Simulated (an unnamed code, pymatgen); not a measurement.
# Powder pattern of GeW₃

```
sample
1.0
    5.5785953500     0.0000000000     0.0000000000
   -2.7892976700     4.8312052900     0.0000000000
    0.0000000000     0.0000000000     4.6813387900
W Ge
6 2
Direct
0.16333000 0.32666000 0.25000000
0.16333000 0.83667000 0.25000000
0.67334000 0.83667000 0.25000000
0.83667000 0.67334000 0.75000000
0.83667000 0.16333000 0.75000000
0.32666000 0.16333000 0.75000000
0.66666667 0.33333333 0.25000000
0.33333333 0.66666667 0.75000000
```

A made-up structure: cell and coordinates come from a PBE relaxation of a made-up starting structure.

Give the powder pattern for neutrons of λ = 2.52 Å, 2θ from 0° to 90° (lines of intensity 2 or more; isotropic B of 0.92 Å² (W) and 1.2 Å² (Ge)).

```csv
2θ (°),d (Å),I,hkl
44.022,3.3619,5.5,101
53.709,2.7893,2.2,110
62.880,2.4156,20.5,200
65.137,2.3407,25.9,002
71.883,2.1467,100.0,201
```

The strongest lines are 201 at 71.88°, 002 at 65.14° and 200 at 62.88°. Calculated with pymatgen: kinematic powder neutron diffraction, constant wavelength, bound coherent scattering lengths of natural elements, Lorentz factor 1/(sin² θ cos θ), nuclear scattering alone.

Intensity goes as |F|² × multiplicity × Lorentz factor, with F = Σ b exp(−B s²) × Σ exp 2πi(hx + ky + lz) over the elements, s = sin θ/λ (b in fm):

| hkl | s (Å⁻¹) | W: b·T × phase sum | Ge: b·T × phase sum | abs F | m | L | I |
| --- | --- | --- | --- | --- | --- | --- | --- |
| 201 | 0.233 | 4.62 × (-5.19) | 7.67 × (-1.73) | 37.3 | 12 | 3.6 | 100.0 |
| 110 | 0.179 | 4.72 × (-1.99) | 7.88 × (2.00) | 6.4 | 6 | 5.5 | 2.2 |
| 002 | 0.214 | 4.66 × (-6.00) | 7.75 × (-2.00) | 43.5 | 2 | 4.1 | 25.9 |

For 201, |F| is 87 % of what all atoms in phase would give; for 110 it is 14 %.

Run times and hardware (GeW3), all on 4 threads of AMD EPYC 7B13 (Zen 3), shared host:

| program | run | level | atoms | k-mesh | cutoff | wall time |
| --- | --- | --- | --- | --- | --- | --- |
| pymatgen | neutron powder pattern | – | – | – | – | 1.7 s |
| unnamed code | cell relaxation | PBE | 8 | 5×5×6 | 420 eV | 14 s |

[Logs are printed without paths, hosts, clocks, repeated set-up lines and the standing remarks that a program may print on its own settings, such as how far it seeks lower states.]

[A formula made up here can match a known compound.]
